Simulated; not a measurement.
# Calculated records

**Localised basis functions on twisted Ti3C2O2 MXene bilayer, 52.66° (854 atoms)**

The cell holds 854 atoms: 366 Ti, 244 C and 244 O. Its edges and angles: a = 23.743 Å, b = 23.743 Å, c = 28.520 Å, α = 90.0°, β = 90.0°, γ = 120.0°. It derives from Ti3C2O2 (Ti3C2O2 MXene). Ti3C2O2 MXene (a = 3.04 A) under Ti3C2O2 MXene (a = 3.04 A), bilayer, commensurate cell of 61 unit cells a layer, twist 52.66 deg; facing atoms 2.72 A apart; 12 A of vacuum; flat layers, displaced by a Gaussian of 0.01 A. Regions: layer 1, 427 atoms (183 Ti, 122 C and 122 O); layer 2, 427 atoms (183 Ti, 122 C and 122 O). Vacuum lies along c.

- method: Kohn-Sham DFT, LDA, PAW (set soft_2), plane waves (and 1 further level or step)
- program: unnamed code
- settings of one run: cutoff 420 eV, 1×1×1 k-mesh, Gaussian occupations, smearing width 0.05 eV, threads 32, outputs asked (dos, eigenvalues, forces, populations), repeats 1×1×1
- cost: 2 runs, 79 s in all on 1 × NVIDIA GB200 with 32 threads of Arm Neoverse V2, shared host (the runs of this entry)
- notes: This run has no spin polarisation, although Ti can carry a moment. One k-point samples the zone, so gaps and level spacings can miss the band edges. 13 levels are partly filled, by over 2 % (at Γ alone): no clear gap opens at this level. Levels of broken or missing bonds inside a gap of the host would look the same. The geometry was built by rule, was displaced at random and isn’t relaxed at this level: its force components are 0.32 eV/Å r.m.s. The functional has no dispersion term, which matters for the binding between molecules or layers, where LDA binds through overlap of densities alone. Beside vacuum, support functions can miss their usual error bounds without a warning. The main run has no spin polarisation, so moments on Ti can’t form in it, and no Hubbard term.
- free energy per atom: -1279.2301 eV/atom
- r.m.s. force component: 0.3228 eV/Å
- wall time of the 2 DFT runs: 79 s

Against plane waves at 420 eV, the forces differ by 0.88 meV/Å (0.27 %) with support functions medium. In energy the support functions at preset levels lie below plane waves at 420 eV. Their grid holds more waves than that cutoff, so part of the difference is likely the reference's own basis error.

[Hosts, paths, dates, database ids (printed as entryN), source tags and the programs' standing remarks are cut or masked in the printed files.]
